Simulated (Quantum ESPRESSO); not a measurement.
# Band extrema and thermoelectric coefficients of Ga4As3P (ordered alloy, x = 0.25, cubic ordering, run in its primitive cell, cell built by hand), part 6 of 7

Aim: where do the bands of Ga4As3P (ordered alloy, x = 0.25, cubic ordering, run in its primitive cell, cell built by hand) have their extrema, how heavy are electrons and holes, and what Seebeck coefficient follows?

Quantum ESPRESSO 7.5; DFT PBEsol, scalar-relativistic, plane waves, GBRV ultrasoft pseudopotentials.

So far, gap on the ground-state mesh (eV): step 2 (a first look on a coarse mesh) 0.765; step 3 (relaxing cell and atoms, occupations fixed, SCF threshold …) 0.759. The relaxed cell has a = 5.598 Å (conventional setting).

The structure was built from a prototype and need not be the compound's stable phase.

## (7) Effective masses

The curvature is taken from levels at small steps around each extremum, in 13 directions and at two step lengths.

File bands.in:

```
&CONTROL
  verbosity = 'high'
  calculation = 'bands'
  prefix      = 'x'
  outdir      = './tmp'
  pseudo_dir  = './pseudo'
/
&SYSTEM
  nbnd = 62
  ibrav       = 0
  nat         = 8
  ntyp        = 3
  ecutwfc     = 45.0
  ecutrho     = 270.0
  occupations = 'fixed'
/
&ELECTRONS
  diago_full_acc = .true.
  diago_thr_init = 1.0d-9
  conv_thr         = 1.0d-12
  mixing_beta      = 0.7
  electron_maxstep = 100
/
ATOMIC_SPECIES
 P      30.9738  P.upf
 As     74.9216  As.upf
 Ga     69.7230  Ga.upf
CELL_PARAMETERS angstrom
     5.597715451    0.000000000    0.000000000
     0.000000000    5.597715451    0.000000000
     0.000000000    0.000000000    5.597715451
ATOMIC_POSITIONS crystal
 P      0.000000000   0.000000000   0.000000000
 As     0.000000000   0.500000000   0.500000000
 As     0.500000000   0.000000000   0.500000000
 As     0.500000000   0.500000000   0.000000000
 Ga     0.245307754   0.245307754   0.245307754
 Ga     0.245307754   0.754692246   0.754692246
 Ga     0.754692246   0.245307754   0.754692246
 Ga     0.754692246   0.754692246   0.245307754
K_POINTS crystal
 159
   0.000000000  0.000000000  0.000000000 1
   0.007127233  0.000000000  0.000000000 1
   0.000000000  0.007127233  0.000000000 1
   0.000000000  0.000000000  0.007127233 1
   0.005039715  0.005039715  0.000000000 1
   0.005039715 -0.005039715  0.000000000 1
   0.005039715  0.000000000  0.005039715 1
   0.005039715  0.000000000 -0.005039715 1
      [... 151 more points cut here ...]
```

Command:

```
$ OMP_NUM_THREADS=1 mpirun -n 4 pw.x -nk 4 -in bands.in > bands.out
```

What it wrote:

```text
[banner, memory and clock lines left out]
Program PWSCF v.7.5

     Atomic positions and unit cell read from directory:
     ./tmp/x.save/

     Message from routine setup:
     using ibrav=0 with symmetry is DISCOURAGED, use correct ibrav instead

     G-vector sticks info

     bravais-lattice index     =            0
     lattice parameter (alat)  =      10.5781  a.u.
     unit-cell volume          =    1183.6657 (a.u.)^3
     number of atoms/cell      =            8
     number of atomic types    =            3
     number of electrons       =        96.00
     number of Kohn-Sham states=           62
     kinetic-energy cutoff     =      45.0000  Ry
     charge density cutoff     =     270.0000  Ry
     Exchange-correlation= SLA  PW   PSX  PSC
                           (   1   4  10   8   0   0   0)

     celldm(1)=  10.578149  celldm(2)=   0.000000  celldm(3)=   0.000000
     celldm(4)=   0.000000  celldm(5)=   0.000000  celldm(6)=   0.000000

     crystal axes: (cart. coord. in units of alat)
               a(1) = (   1.000000   0.000000   0.000000 )
               a(2) = (   0.000000   1.000000   0.000000 )
               a(3) = (   0.000000   0.000000   1.000000 )

     reciprocal axes: (cart. coord. in units 2 pi/alat)
               b(1) = (  1.000000  0.000000  0.000000 )
               b(2) = (  0.000000  1.000000  0.000000 )
               b(3) = (  0.000000  0.000000  1.000000 )

     PseudoPot. # 1 for P  read from file:
     ./pseudo/P.upf
     Pseudo is Ultrasoft + core correction, Zval =  5.0
     Using radial grid of  903 points,  6 beta functions with:
                l(1) =   0
                l(2) =   0
                l(3) =   1
                l(4) =   1
                l(5) =   2
                l(6) =   2
     Q(r) pseudized with  8 coefficients,  rinner =    1.300   1.300   1.300
                                                       1.300   1.300

     PseudoPot. # 2 for As read from file:
     ./pseudo/As.upf
     Pseudo is Ultrasoft + core correction, Zval =  5.0
     Using radial grid of  875 points,  6 beta functions with:
                l(1) =   0
                l(2) =   0
                l(3) =   1
                l(4) =   1
                l(5) =   2
                l(6) =   2
     Q(r) pseudized with  8 coefficients,  rinner =    1.300   1.300   1.300
                                                       1.300   1.300

     PseudoPot. # 3 for Ga read from file:
     ./pseudo/Ga.upf
     Pseudo is Ultrasoft + core correction, Zval = 19.0
     Using radial grid of  871 points,  6 beta functions with:
                l(1) =   0
                l(2) =   0
                l(3) =   1
                l(4) =   1
                l(5) =   2
                l(6) =   2
     Q(r) pseudized with  8 coefficients,  rinner =    1.250   1.250   1.250
                                                       1.250   1.250

     atomic species   valence    mass     pseudopotential
     P                 5.00    30.97380     P ( 1.00)
     As                5.00    74.92160     As( 1.00)
     Ga               19.00    69.72300     Ga( 1.00)

     24 Sym. Ops. (no inversion) found

   Cartesian axes

     site n.     atom                  positions (alat units)
         1        P      tau(   1) = (   0.0000000   0.0000000   0.0000000  )
         2        As     tau(   2) = (   0.0000000   0.5000000   0.5000000  )
         3        As     tau(   3) = (   0.5000000   0.0000000   0.5000000  )
         4        As     tau(   4) = (   0.5000000   0.5000000   0.0000000  )
         5        Ga     tau(   5) = (   0.2453078   0.2453078   0.2453078  )
         6        Ga     tau(   6) = (   0.2453078   0.7546922   0.7546922  )
         7        Ga     tau(   7) = (   0.7546922   0.2453078   0.7546922  )
         8        Ga     tau(   8) = (   0.7546922   0.7546922   0.2453078  )

   Crystallographic axes

     site n.     atom                  positions (cryst. coord.)
         1        P      tau(   1) = (  0.0000000  0.0000000  0.0000000  )
         2        As     tau(   2) = (  0.0000000  0.5000000  0.5000000  )
         3        As     tau(   3) = (  0.5000000  0.0000000  0.5000000  )
         4        As     tau(   4) = (  0.5000000  0.5000000  0.0000000  )
         5        Ga     tau(   5) = (  0.2453078  0.2453078  0.2453078  )
         6        Ga     tau(   6) = (  0.2453078  0.7546922  0.7546922  )
         7        Ga     tau(   7) = (  0.7546922  0.2453078  0.7546922  )
         8        Ga     tau(   8) = (  0.7546922  0.7546922  0.2453078  )

     number of k points=   159
                       cart. coord. in units 2pi/alat
        k(    1) = (   0.0000000   0.0000000   0.0000000), wk =   0.0125786
        k(    2) = (   0.0071272   0.0000000   0.0000000), wk =   0.0125786
        k(    3) = (   0.0000000   0.0071272   0.0000000), wk =   0.0125786
        k(    4) = (   0.0000000   0.0000000   0.0071272), wk =   0.0125786
        k(    5) = (   0.0050397   0.0050397   0.0000000), wk =   0.0125786
        k(    6) = (   0.0050397  -0.0050397   0.0000000), wk =   0.0125786
        [...]

                       cryst. coord.
        k(    1) = (   0.0000000   0.0000000   0.0000000), wk =   0.0125786
        k(    2) = (   0.0071272   0.0000000   0.0000000), wk =   0.0125786
        k(    3) = (   0.0000000   0.0071272   0.0000000), wk =   0.0125786
        k(    4) = (   0.0000000   0.0000000   0.0071272), wk =   0.0125786
        k(    5) = (   0.0050397   0.0050397   0.0000000), wk =   0.0125786
        k(    6) = (   0.0050397  -0.0050397   0.0000000), wk =   0.0125786
        [...]

     Dense  grid:    88663 G-vectors     FFT dimensions: (  60,  60,  60)

     Smooth grid:    48489 G-vectors     FFT dimensions: (  45,  45,  45)

     Dynamical RAM for                 wfc:       5.71 MB

     Dynamical RAM for     wfc (w. buffer):       5.71 MB

     Dynamical RAM for           str. fact:       4.06 MB

     Dynamical RAM for           local pot:       0.00 MB

     Dynamical RAM for          nlocal pot:      13.26 MB

     Dynamical RAM for                qrad:       3.96 MB

     Dynamical RAM for          rho,v,vnew:       9.00 MB

     Dynamical RAM for           G-vectors:       5.44 MB

     Dynamical RAM for          h,s,v(r/c):       0.70 MB

     Dynamical RAM for          <psi|beta>:       0.14 MB

     Dynamical RAM for                 psi:      11.42 MB

     Dynamical RAM for                hpsi:      11.42 MB

     Dynamical RAM for                spsi:      11.42 MB

     Dynamical RAM for      wfcinit/wfcrot:      11.51 MB

     Dynamical RAM for           addusdens:      65.27 MB

     The potential is recalculated from file :
     ./tmp/x.save/charge-density

     Starting wfcs are   64 randomized atomic wfcs

     Band Structure Calculation
     Davidson diagonalization with overlap

     Computing kpt #:     1  of    40 on this pool

     Computing kpt #:     2  of    40 on this pool

     Computing kpt #:     3  of    40 on this pool

     Computing kpt #:     4  of    40 on this pool

     Computing kpt #:     5  of    40 on this pool
     c_bands:  1 eigenvalues not converged

     Computing kpt #:     6  of    40 on this pool

     Computing kpt #:     7  of    40 on this pool

     Computing kpt #:     8  of    40 on this pool

     Computing kpt #:     9  of    40 on this pool

     Computing kpt #:    10  of    40 on this pool

     Computing kpt #:    11  of    40 on this pool

     Computing kpt #:    12  of    40 on this pool

     Computing kpt #:    13  of    40 on this pool

     Computing kpt #:    14  of    40 on this pool

     Computing kpt #:    15  of    40 on this pool

     Computing kpt #:    16  of    40 on this pool
     c_bands:  1 eigenvalues not converged

[...]
c_bands:  2 eigenvalues not converged

[...]
c_bands:  2 eigenvalues not converged

[...]
c_bands:  2 eigenvalues not converged

[...]
c_bands:  1 eigenvalues not converged

[...]
Computing kpt #:    33  of    40 on this pool

     Computing kpt #:    34  of    40 on this pool

     Computing kpt #:    35  of    40 on this pool

     Computing kpt #:    36  of    40 on this pool

     Computing kpt #:    37  of    40 on this pool

     Computing kpt #:    38  of    40 on this pool

     Computing kpt #:    39  of    40 on this pool

     Computing kpt #:    40  of    40 on this pool

     ethr =  1.00E-09,  avg # of iterations = 76.0

     End of band structure calculation

          k = 0.0000 0.0000 0.0000 (  6031 PWs)   bands (ev):

   -86.7642 -86.7642 -86.7640 -86.7640 -86.7640 -86.7635 -86.7635 -86.7635
   -86.7548 -86.7545 -86.7545 -86.7545  -7.5005  -7.5005  -7.4930  -7.3813
    -7.3813  -7.3813  -7.3281  -7.3281  -7.3281  -7.3265  -7.3265  -7.3265
    -7.3231  -7.3231  -7.3231  -7.2951  -7.2951  -7.2794  -7.2794  -7.2794
    -5.4133  -2.8457  -2.8457  -2.5689   0.4533   0.4533   0.4533   4.5261
     4.5261   4.5261   4.6648   4.6648   4.6648   7.3237   7.3237   7.3237
     8.0824   8.5594   8.5594   8.9012   8.9012   8.9012   8.9694  11.0584
    11.0584  11.0584  15.0145  17.2389  17.2389  17.2705

          k = 0.0071 0.0000 0.0000 (  6031 PWs)   bands (ev):

   -86.7642 -86.7642 -86.7640 -86.7640 -86.7640 -86.7635 -86.7635 -86.7635
   -86.7548 -86.7545 -86.7545 -86.7545  -7.5005  -7.5005  -7.4930  -7.3813
    -7.3813  -7.3813  -7.3281  -7.3281  -7.3281  -7.3265  -7.3265  -7.3265
    -7.3231  -7.3231  -7.3231  -7.2951  -7.2951  -7.2794  -7.2794  -7.2794
    -5.4131  -2.8461  -2.8456  -2.5691   0.4534   0.4534   0.4543   4.5257
     4.5259   4.5259   4.6643   4.6646   4.6646   7.3183   7.3230   7.3230
     8.0877   8.5597   8.5605   8.9007   8.9022   8.9022   8.9712  11.0576
    11.0594  11.0594  15.0158  17.2250  17.2390  17.2682

          k = 0.0000 0.0071 0.0000 (  6031 PWs)   bands (ev):

   -86.7642 -86.7642 -86.7640 -86.7640 -86.7640 -86.7635 -86.7635 -86.7635
   -86.7548 -86.7545 -86.7545 -86.7545  -7.5005  -7.5005  -7.4930  -7.3813
[...]
11.0594  11.0594  15.0158  17.2250  17.2390  17.2682

          k = 0.0000 0.0000 0.0071 (  6031 PWs)   bands (ev):

[...]
8.0877   8.5597   8.5605   8.9007   8.9022   8.9022   8.9712  11.0576
    11.0594  11.0594  15.0158  17.2250  17.2390  17.2682

     [... levels at further points cut ...]
          k = 0.0154-0.0154-0.0154 (  6034 PWs)   bands (ev):

   -86.7642 -86.7642 -86.7640 -86.7640 -86.7640 -86.7635 -86.7635 -86.7635
   -86.7548 -86.7545 -86.7545 -86.7545  -7.5004  -7.5004  -7.4929  -7.3815
    -7.3812  -7.3812  -7.3282  -7.3282  -7.3281  -7.3267  -7.3265  -7.3265
    -7.3230  -7.3230  -7.3229  -7.2951  -7.2951  -7.2794  -7.2794  -7.2794
    -5.4103  -2.8487  -2.8487  -2.5722   0.4585   0.4585   0.4591   4.5165
     4.5254   4.5254   4.6578   4.6578   4.6675   7.2434   7.3195   7.3195
     8.1499   8.5692   8.5692   8.8997   8.9142   8.9142   8.9932  11.0616
    11.0648  11.0648  15.0322  17.1748  17.1748  17.2262

     XML data file, pseudopotentials, collected wavefunctions
```

It took 11 min on 4 MPI ranks of Arm Neoverse N1, shared host; peak memory 0.13 GiB; 46 min of CPU time.

Numbers from this step:

```
gap                             : 0.7587 eV
least direct gap at the extrema : 0.7587 eV
```

Principal masses from central differences at 0.008 and 0.03 1/Å; none where several bands meet, where no mass tensor could be fitted or where the gap at the point is too small for a parabola; 0.04 and 0.08 1/Å away from Γ, extrapolated to zero step, since the plane-wave count jumps with k. Band extrema:

```
      band  point    k1    k2    k3  valleys in the zone  degeneracy  E - E_VBM (eV)  direct gap there (eV)  m1 (m_e)  m2 (m_e)  m3 (m_e)  DOS mass of one valley (m_e)  conductivity mass (m_e)  non-parabolicity (1/eV)
conduction      Γ     0     0     0                    1           1          0.7587                 0.7587     0.046     0.046     0.046                         0.046                    0.046                      1.4
conduction      R  -0.5  -0.5  -0.5                    1           3           1.061                  2.005         -         -         -                             -                        -                        -
   valence      Γ     0     0     0                    1           3               0                 0.7587         -         -         -                             -                        -                        -
```

Cartesian directions of the cell. Directional masses, by row:

```
      band  point  branch from the edge  offset from the edge (eV)  m along 100 (m_e)  m along 010 (m_e)  m along 001 (m_e)  m along 110 (m_e)  m along 101 (m_e)  m along 011 (m_e)  m along 111 (m_e)
conduction      Γ                     1                          0              0.046              0.046              0.046              0.046              0.046              0.046              0.046
conduction      R                     1                          0              0.152              0.152              0.152              0.294              0.294              0.294              0.568
conduction      R                     2                          0              0.147              0.147              0.147              0.159              0.159              0.159              0.112
conduction      R                     3                          0              0.147              0.147              0.147                0.1                0.1                0.1              0.112
   valence      Γ                     1                          0              0.347              0.347              0.347               2.43               2.43               2.43              0.811
   valence      Γ                     2                          0              0.347              0.347              0.347              0.346              0.346              0.346              0.811
   valence      Γ                     3                          0             0.0451             0.0451             0.0451             0.0406             0.0406             0.0406             0.0393
```

Band alignment, in eV, zero at the valence-band maximum:

```
              energy (eV)
conduction Γ         0.76
conduction R         1.06
conduction R         1.06
conduction R         1.06
   valence Γ         0.00
   valence Γ         0.00
   valence Γ         0.00
```

The refined gap is 0.759 eV, within a few meV of the value on the ground-state mesh. The valence top is threefold here, which spin–orbit coupling would split.

(Part 6 of 7 ends here.)

[Launcher and loader lines and one remark on files are left out of these logs.]

[Logs are printed without paths, hosts, clocks, repeated set-up lines and the standing remarks that a program may print on its own settings, such as how far it seeks lower states.]

[Hosts, paths, dates, database ids (printed as entryN), source tags and the programs' standing remarks are cut or masked in the printed files.]
